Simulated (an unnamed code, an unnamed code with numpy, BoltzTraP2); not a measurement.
# Band extrema and thermoelectric coefficients of K3SBr (invented, antiperovskite type), part 2 of 3

How do electrons and holes move in K3SBr (invented, antiperovskite type)? Find the band edges, their curvature and the transport coefficients against doping.

unnamed code; DFT PBE, scalar-relativistic, plane waves, PAW.

So far, gap on the ground-state mesh (eV): step 2 (a first look on a coarse mesh) 1.62; step 3 (relaxing cell and atoms, smearing width 0.02 eV) 1.73; step 4 (relaxing cell and atoms, k-mesh 6×6×6, smearing width 0.02 eV) 1.73. The relaxed cell has a = 5.994 Å (conventional setting).

### Step 6. Bands over the whole zone

A mesh of 8×8×8 points at fixed density shows where the extrema lie and feeds the interpolation.

The input, input.yaml:

```yaml
crystal:
  lattice:
    - [5.9943754532, 0.0, 0.0]
    - [0.0, 5.9943754532, 0.0]
    - [0.0, 0.0, 5.9943754532]
  atoms:
    - { symbol: Br, position: [0.0, 0.0, 0.0] }
    - { symbol: S, position: [0.5, 0.5, 0.5] }
    - { symbol: K, position: [0.5, 0.5, 0.0] }
    - { symbol: K, position: [0.5, 0.0, 0.5] }
    - { symbol: K, position: [0.0, 0.5, 0.5] }
kpoints:
  mp_grid: { grid: [6, 6, 6] }
  band_path:
    path:
      - [[0.0, 0.0, 0.0], [0.0, 0.5, 0.0], [0.5, 0.5, 0.0], [0.0, 0.0, 0.0], [0.5, 0.5, 0.5], [0.0, 0.5, 0.0]]
      - [[0.5, 0.5, 0.5], [0.5, 0.5, 0.0]]
    npoints: 8
hamiltonian:
  xc: pbe
scf:
  occupations: { method: gaussian, width: 0.01 }
  n_extra_bands: 11
output:
  eigenvalues: true
  boltztrap: { nscf_kmesh: [8, 8, 8] }
checkpoint:
  read: start.run
  write: ck
  compress: false
  write_wavefunctions: false
  write_every: 100000
```

On the command line:

```bash
> dft run input.yaml --threads 4 --pin off --max-ram 9216MiB --backend cpu --events-out ev --progress --plain --runs-dir out
```

Numbers of over 12 decimals in the logs are rounded to 6 here.

Log:

```text
Warning: checkpoint.read: basis.xc_grid differs: saved 2, current 1 (points along each axis for each point of the dense box; where the key is left out runs that use forces, runs that use the stress, dielectric runs by a finite field, finite-displacement phonons, runs of phonons.displacement_patterns under a GGA or a meta-GGA, phonons by method: dfpt, dielectric runs by the response, runs on support functions, runs on [...]
[...]
Crystal: 5 atoms, lattice volume = 215.393 Å³
Basis set: ecut = 420 eV, 4169 PW (Γ)
Bands: 31, of which v1, the nominal top of the filled ones, is band 20 counted from 1 (19 counted from 0)
Symmetry: 48 space group operations
[...]
k-points: 20 of 216
[...]
SCF iter   3: F=-8304.711839 eV  HF=-8304.711839 eV  |F-HF|=4.11e-9  |Δ(HF+E_count)|=   3.31e-9  Δρ=9.91e-7  dr2=1.64e-9  ethr=1.25e-11  ⟨swp⟩=1.0  Hψ=1685  notcnv=0
SCF 1 converged in 3 iterations: F = -8304.711839 eV  dr2 = 1.64e-9
[...]
NSCF: frozen V_eff on 50 k-points
[...]
SCF converged after 3 iterations
Free energy (F): -8304.711839 eV
[...]
Internal energy: -8304.711839 eV  (E = F + TS)
E sigma→0 (E₀):  -8304.711839 eV
Fermi energy:    2.465067 eV
[...]
--- Band table (eV; the first three rows and the last of 20) ---
  k-point 0: bands = [... 16 lower, -0.1780, 1.6023, 1.6023, 1.6023, 3.3277, 5.5247, 5.5247, 6.4254, ... 7 higher]
  k-point 1: bands = [... 16 lower, -0.1780, 1.3936, 1.5802, 1.5802, 3.5851, 5.6154, 5.6587, 6.4988, ... 7 higher]
  k-point 2: bands = [... 16 lower, -0.1778, 1.0408, 1.5371, 1.5371, 4.1790, 5.5730, 6.0094, 6.6854, ... 7 higher]
  k-point 19: bands = [... 16 lower, -0.2690, 0.8062, 0.8062, 0.8062, 6.2252, 6.2770, 6.2770, 6.2770, ... 7 higher]
```

The job ended after 5.7 s (4 threads of Arm Neoverse V2, shared host; peak memory 0.52 GiB; 22 s of CPU time).

This step gave:

```
free energy                         : -8304.7118 eV
energy per atom                     : -1660.9424 eV
gap on the ground-state mesh        : 1.725 eV
direct gap on the ground-state mesh : 1.725 eV
```

The electronic bands at the labelled points (eV, zero at the Fermi level of the run; v1 is the highest filled band, c1 the lowest empty one):

```csv
point,v4,v3,v2,v1,c1,c2,c3,c4
Γ,-2.64,-0.86,-0.86,-0.86,0.86,3.06,3.06,3.96
halfway,-2.64,-1.26,-0.91,-0.91,1.39,3.19,3.35,4.12
X,-2.64,-1.58,-0.95,-0.95,2.26,2.73,3.81,4.35
halfway,-2.65,-1.55,-1.26,-0.97,2.51,2.96,3.88,4.34
M,-2.65,-1.52,-1.52,-1.00,2.86,3.34,3.79,3.79
halfway,-2.64,-1.28,-1.22,-0.94,1.79,3.44,3.48,4.14
Γ,-2.64,-0.86,-0.86,-0.86,0.86,3.06,3.06,3.96
halfway,-2.71,-1.29,-1.27,-1.27,2.15,3.69,3.69,4.06
R,-2.73,-1.66,-1.66,-1.66,3.76,3.81,3.81,3.81
halfway,-2.69,-1.57,-1.32,-1.28,2.79,3.21,4.03,4.16
X,-2.64,-1.58,-0.95,-0.95,2.26,2.73,3.81,4.35
jump to R,-2.73,-1.66,-1.66,-1.66,3.76,3.81,3.81,3.81
halfway,-2.69,-1.59,-1.59,-1.35,3.19,3.62,3.82,3.82
M,-2.65,-1.52,-1.52,-1.00,2.86,3.34,3.79,3.79
```

On this path the gap is direct, 1.73 eV, with the valence top at Γ and the conduction bottom at Γ.

### Step 7. Effective masses

The curvature is taken from levels at small steps around each extremum, in 13 directions and at two step lengths.

input.yaml, the sections that differ from step 6:

```yaml
kpoints:
  mp_grid: { grid: [6, 6, 6] }
output:
  eigenvalues: true
  eigenstates:
    kpoints:
      - [0.0, 0.0, 0.0]
      - [0.007632276, 0.0, 0.0]
      - [0.0, 0.007632276, 0.0]
      - [0.0, 0.0, 0.007632276]
      - [0.005396834, 0.005396834, 0.0]
      - [0.005396834, -0.005396834, 0.0]
      - [0.005396834, 0.0, 0.005396834]
      - [0.005396834, 0.0, -0.005396834]
      [... 98 more points cut here ...]
# crystal, hamiltonian, scf, checkpoint: as in step 6
```

Log:

```text
[...]
Crystal: 5 atoms, lattice volume = 215.393 Å³
Basis set: ecut = 420 eV, 4169 PW (Γ)
Bands: 31, of which v1, the nominal top of the filled ones, is band 20 counted from 1 (19 counted from 0)
Symmetry: 48 space group operations
[...]
k-points: 20 of 216
[...]
SCF iter   3: F=-8304.711839 eV  HF=-8304.711839 eV  |F-HF|=4.11e-9  |Δ(HF+E_count)|=   3.31e-9  Δρ=9.91e-7  dr2=1.64e-9  ethr=1.25e-11  ⟨swp⟩=1.0  Hψ=1685  notcnv=0
SCF 1 converged in 3 iterations: F = -8304.711839 eV  dr2 = 1.64e-9
[...]
SCF converged after 3 iterations
Free energy (F): -8304.711839 eV
[...]
Internal energy: -8304.711839 eV  (E = F + TS)
E sigma→0 (E₀):  -8304.711839 eV
Fermi energy:    2.465067 eV
[...]
--- Band table (eV; the first three rows and the last of 20) ---
  k-point 0: bands = [... 16 lower, -0.1780, 1.6023, 1.6023, 1.6023, 3.3277, 5.5247, 5.5247, 6.4254, ... 7 higher]
  k-point 1: bands = [... 16 lower, -0.1780, 1.3936, 1.5802, 1.5802, 3.5851, 5.6154, 5.6587, 6.4988, ... 7 higher]
  k-point 2: bands = [... 16 lower, -0.1778, 1.0408, 1.5371, 1.5371, 4.1790, 5.5730, 6.0094, 6.6854, ... 7 higher]
  k-point 19: bands = [... 16 lower, -0.2690, 0.8062, 0.8062, 0.8062, 6.2252, 6.2770, 6.2770, 6.2770, ... 7 higher]
```

It took 8.6 s on 4 threads; peak memory 0.62 GiB; 34 s of CPU time.

Numbers from this step:

```yaml
gap: 1.725 eV
least_direct_gap_at_the_extrema: 1.725 eV
```

Principal masses from central differences at 0.008 and 0.03 1/Å; none where several bands meet, where no mass tensor could be fitted or where the gap at the point is too small for a parabola. Band extrema:

```csv
band,point,k1,k2,k3,valleys in the zone,degeneracy,E - E_VBM (eV),direct gap there (eV),m1 (m_e),m2 (m_e),m3 (m_e),DOS mass of one valley (m_e),conductivity mass (m_e),non-parabolicity (1/eV)
conduction,Γ,0,0,0,1,1,1.725,1.725,0.408,0.408,0.408,0.408,0.408,-
valence,Γ,0,0,0,1,3,0,1.725,-,-,-,-,-,-
```

Cartesian directions of the cell. Directional masses, by row:

```csv
band,point,branch from the edge,offset from the edge (eV),m along 100 (m_e),m along 010 (m_e),m along 001 (m_e),m along 110 (m_e),m along 101 (m_e),m along 011 (m_e),m along 111 (m_e)
conduction,Γ,1,0,0.408,0.408,0.408,0.408,0.408,0.408,0.408
valence,Γ,1,0,4.76,4.76,4.76,4.76,4.76,4.76,1.48
valence,Γ,2,0,4.76,4.76,4.76,1.1,1.1,1.1,1.48
valence,Γ,3,0,0.469,0.469,0.469,0.702,0.702,0.702,0.839
```

The band alignment (eV, zero at the valence-band maximum):

```csv
,energy (eV)
conduction Γ,1.73
valence Γ,0.00
valence Γ,0.00
valence Γ,0.00
```

The refined gap is 1.725 eV, within a few meV of the value on the ground-state mesh. The valence top is threefold here, which spin–orbit coupling would split.

### Step 8. Boltzmann transport at constant relaxation time

The bands are interpolated by star functions and summed on a fine mesh. With rigid bands and one relaxation time τ, the Seebeck coefficient is free of τ and the conductivities scale with it.

This step: DFT PBE, scalar-relativistic, plane waves, PAW (unnamed code with numpy post-processing).

This step gave:

```
hole density-of-states mass at 300 K     : 5.79 m_e, all valleys
electron density-of-states mass at 300 K : 0.436 m_e, all valleys; rough where light
gap used                                 : 1.725 eV
```

Rigid bands, constant relaxation time; rows that the mesh does not resolve are left out; x, y and z agree. Transport, by row, the first 40 of 48 rows:

```csv
T (K),"doping (cm^-3, + holes)",mu - E_VBM (eV),S x (uV/K),sigma/tau x (1/(Ω m s)),kappa_e/tau x (W/(m K s)),S² sigma/tau x (W/(m K² s)),"R_H, B along z (cm³/C)",Lorenz number (1e-8 V²/K²),conductivity mass (m_e),minority/majority carriers,mean S with tau ~ 1/DOS (uV/K)
300,-1.00e21,2.422,-15.6,4.33e19,3.17e14,1.05e10,-0.00623,2.44,0.65,7.30e-42,-4.8
300,-3.00e20,2.075,-29.7,1.63e19,1.18e14,1.44e10,-0.0209,2.4,0.518,1.60e-35,-14
300,-1.00e20,1.899,-59.4,6.06e18,4.17e13,2.14e10,-0.0625,2.29,0.465,4.40e-32,-33.1
300,-3.00e19,1.798,-119.1,1.89e18,1.18e13,2.68e10,-0.209,2.09,0.447,7.30e-30,-82.8
300,-1.00e19,1.746,-195.9,6.39e17,3.72e12,2.45e10,-0.624,1.94,0.441,1.60e-28,-152.5
300,-3.00e18,1.706,-292.9,1.93e17,1.08e12,1.65e10,-2.08,1.86,0.439,2.50e-27,-245.4
300,-1.00e18,1.676,-385.5,6.43e16,3.55e11,9.55e9,-6.24,1.84,0.438,2.50e-26,-336.6
300,-1.00e17,1.615,-583,6.43e15,3.53e10,2.19e9,-62.4,1.83,0.438,2.60e-24,-533.3
300,1.00e17,0.211,934.4,1.54e15,8.97e9,1.34e9,25.7,1.95,1.84,2.60e-24,859.7
300,1.00e18,0.1514,736,1.54e16,8.97e10,8.31e9,2.57,1.95,1.84,2.60e-26,661.3
300,3.00e18,0.123,641.3,4.60e16,2.69e11,1.89e10,0.854,1.95,1.84,2.90e-27,566.7
300,1.00e19,0.0917,537.8,1.54e17,8.97e11,4.44e10,0.255,1.95,1.84,2.60e-28,463.2
300,3.00e19,0.0628,443.7,4.61e17,2.69e12,9.07e10,0.0835,1.95,1.84,2.80e-29,369.2
300,1.00e20,0.03,342,1.54e18,8.97e12,1.80e11,0.0237,1.95,1.83,2.40e-30,268
300,3.00e20,-0.0027,253,4.59e18,2.67e13,2.94e11,0.0067,1.94,1.84,2.20e-31,181.2
300,1.00e21,-0.0464,165.7,1.48e19,8.44e13,4.08e11,0.00119,1.9,1.9,1.20e-32,109.8
600,-1.00e21,2.417,-31.1,4.32e19,6.26e14,4.18e10,-0.00625,2.42,0.653,5.80e-21,-10.1
600,-3.00e20,2.067,-58.6,1.61e19,2.21e14,5.52e10,-0.0209,2.28,0.525,1.70e-17,-28.6
600,-1.00e20,1.886,-110.2,5.92e18,7.40e13,7.19e10,-0.0626,2.08,0.476,1.70e-15,-70.2
600,-3.00e19,1.77,-192.3,1.84e18,2.13e13,6.81e10,-0.209,1.92,0.459,5.30e-14,-145.1
600,-1.00e19,1.696,-279.7,6.20e17,6.91e12,4.85e10,-0.626,1.86,0.454,6.60e-13,-229.5
600,-3.00e18,1.628,-380.8,1.87e17,2.05e12,2.71e10,-2.09,1.83,0.453,8.20e-12,-329.3
600,-1.00e18,1.569,-474.7,6.23e16,6.81e11,1.40e10,-6.25,1.82,0.452,7.60e-11,-422.8
600,-1.00e17,1.45,-672.8,6.24e15,6.80e10,2.82e9,-62.5,1.82,0.452,7.80e-9,-620.6
600,1.00e17,0.4841,1016,1.39e15,1.11e10,1.43e9,12.2,1.34,2.03,7.80e-9,986
600,1.00e18,0.365,817.2,1.39e16,1.11e11,9.25e9,1.22,1.34,2.03,7.80e-11,787.6
600,3.00e18,0.3082,722.6,4.16e16,3.33e11,2.17e10,0.407,1.34,2.03,8.60e-12,692.9
600,1.00e19,0.2458,618.9,1.38e17,1.11e12,5.31e10,0.122,1.34,2.03,7.70e-13,589.4
600,3.00e19,0.1888,524.3,4.15e17,3.33e12,1.14e11,0.0403,1.34,2.04,8.60e-14,495.1
600,1.00e20,0.1256,420.8,1.38e18,1.11e13,2.45e11,0.0118,1.33,2.04,7.60e-15,393
600,3.00e20,0.0661,326.9,4.12e18,3.30e13,4.41e11,0.00368,1.33,2.05,8.00e-16,302.8
600,1.00e21,-0.0051,225.4,1.35e19,1.08e14,6.84e11,8.99e-4,1.34,2.09,6.00e-17,213.4
900,-1.00e21,2.409,-46.5,4.29e19,9.14e14,9.27e10,-0.00627,2.37,0.657,6.90e-14,-15.9
900,-3.00e20,2.054,-86.2,1.58e19,3.08e14,1.17e11,-0.021,2.17,0.537,2.20e-11,-45.3
900,-1.00e20,1.862,-150.4,5.74e18,1.02e14,1.30e11,-0.0628,1.98,0.491,8.00e-10,-102.7
900,-3.00e19,1.725,-240.8,1.78e18,2.98e13,1.03e11,-0.209,1.86,0.475,1.60e-8,-188.6
900,-1.00e19,1.627,-331.3,5.98e17,9.81e12,6.57e10,-0.628,1.82,0.471,1.70e-7,-277.5
900,-3.00e18,1.529,-433.6,1.80e17,2.93e12,3.39e10,-2.09,1.81,0.469,2.00e-6,-379.1
900,-1.00e18,1.442,-527.8,6.01e16,9.76e11,1.67e10,-6.27,1.8,0.469,1.80e-5,-473.1
900,-1.00e17,1.263,-725,6.03e15,1.09e11,3.17e9,-62.6,2,0.468,0.0018,-671.1
```

Mean of the diagonal. The Seebeck coefficient by p-type doping:

```csv
p-type doping (cm^-3),300 K (μV/K),600 K (μV/K),900 K (μV/K)
1.0e17,934,1016,1024
1.0e18,736,817,845
3.0e18,641,723,750
1.0e19,538,619,647
3.0e19,444,524,552
1.0e20,342,421,448
3.0e20,253,327,353
1.0e21,166,225,249
```

The density of states has structure finer than the step of the table below, so its rows give means over 0.1 eV, whole bins alone (the curve runs from -1.5 to 3.22 eV). Peaks (eV: height): -0.68: 16.5, -0.44: 8.28, -0.40: 7.70, -0.12: 13.8.

Density of states against energy, zero at the valence-band maximum; means over each step:

```csv
energy (eV),density of states (states/eV/cell)
-0.9,0
-0.8,0.861
-0.7,10.7
-0.6,9.49
-0.5,6.57
-0.4,6.41
-0.3,6.03
-0.2,8.06
-0.1,10.5
0.0,1.36
0.1,0
0.2,0
0.3,0
0.4,0
0.5,0
0.6,0
0.7,0
0.8,0
0.9,0
1.0,0
1.1,0
1.2,0
1.3,0
1.4,0
1.5,0
1.6,0
1.7,0.0125
1.8,0.112
1.9,0.185
2.0,0.256
2.1,0.317
2.2,0.406
2.3,0.466
2.4,0.554
2.5,0.644
2.6,0.727
2.7,0.803
2.8,0.898
2.9,0.997
3.0,1.12
3.1,1.38
```

Settings: bands on 8×8×8 points, 274 star functions (5 a point), sums on 55×55×55; no shift of the gap.

The thermal density-of-states mass of electrons, 0.44 mₑ, agrees with 0.41 mₑ from the curvature and the valley count.

### Step 9. The same bands in BoltzTraP2

A public code on the same bands checks the own sums.

This step: DFT PBE, scalar-relativistic, plane waves, PAW; rigid bands, constant relaxation time (BoltzTraP2 26.3.1).

On the command line:

```bash
> btp2 -vv -n 4 interpolate -m 5 -e -0.1 -E 0.1 boltztrap.boltztrap
> btp2 -vv -n 4 integrate interpolation.bt2 250:800:250
```

Log:

```text
[... loader messages cut ...]
INFO    │ successfully loaded a VASP calculation
INFO    │ Fermi energy: 0.090590
INFO    │ Number of independent second-order linear response tensors: 1
INFO    │ Nvalence (before BANDANA) = 40.0
INFO    │ BANDANA output
INFO    │ 14 -0.013509 -0.006543 True
INFO    │ 15 -0.013280 -0.00653154 True
INFO    │ 16 -0.0098847 -0.00653154 True
INFO    │ 17 0.029626 0.058884 True
INFO    │ 18 0.029626 0.058884 True
INFO    │ 19 0.029626 0.058884 True
INFO    │ 20 0.122293 0.228770 True
INFO    │ Nvalence (after BANDANA chops off low and high lying bands) = 12.0
INFO    │ there are 35 irreducible k points in the input
INFO    │ 175 irreducible k points have been requested
INFO    │ 48 unique rotations
INFO    │ 8400 total k points in the sphere
INFO    │ 259 irreducible k points have been generated
INFO    │ the interpolation took 0.0112 s
INFO    │ about to save the results to <dir>
INFO    │ saving the results took 0.0132 s
INFO    │ successfully loaded a BT2 calculation
INFO    │ Fermi energy: 0.090590
INFO    │ sucessfully loaded interpolation.bt2
INFO    │ rebuilding the bands took 0.0774 s
INFO    │ computing the DOS took 0.0522 s
INFO    │ smoothing the DOS took 0.000546 s
INFO    │ Temperatures: [250. 500. 750.]
INFO    │ Fermi level from DFT: 0.090590
INFO    │ Refined Fermi level: 0.090587
INFO    │ Intrinsic chemical potential for each T: [0.09058719 0.09058719 0.09058719]
INFO    │ Chemical potentials: [0.00847963 0.00887533 0.00927102 0.00966672 0.01006242 0.01045812
INFO    │  ...
INFO    │ computing the FD moments took 0.118 s
INFO    │ trace output file: interpolation.trace
INFO    │ conductivity/seebeck output file: interpolation.condtens
INFO    │ Hall coefficient output file: interpolation.halltens
INFO    │ JSON output file: interpolation.btj
```

Run time: 3.1 s. Hardware: 4 threads; peak memory 0.62 GiB; 3.2 s of CPU time.

[end of part 2 of 3]

[Launcher and loader lines and one remark on files are left out of these logs.]

[Logs are printed without paths, hosts, clocks, repeated set-up lines and the standing remarks that a program may print on its own settings, such as how far it seeks lower states.]

[Hosts, paths, dates, database ids (printed as entryN), source tags and the programs' standing remarks are cut or masked in the printed files.]
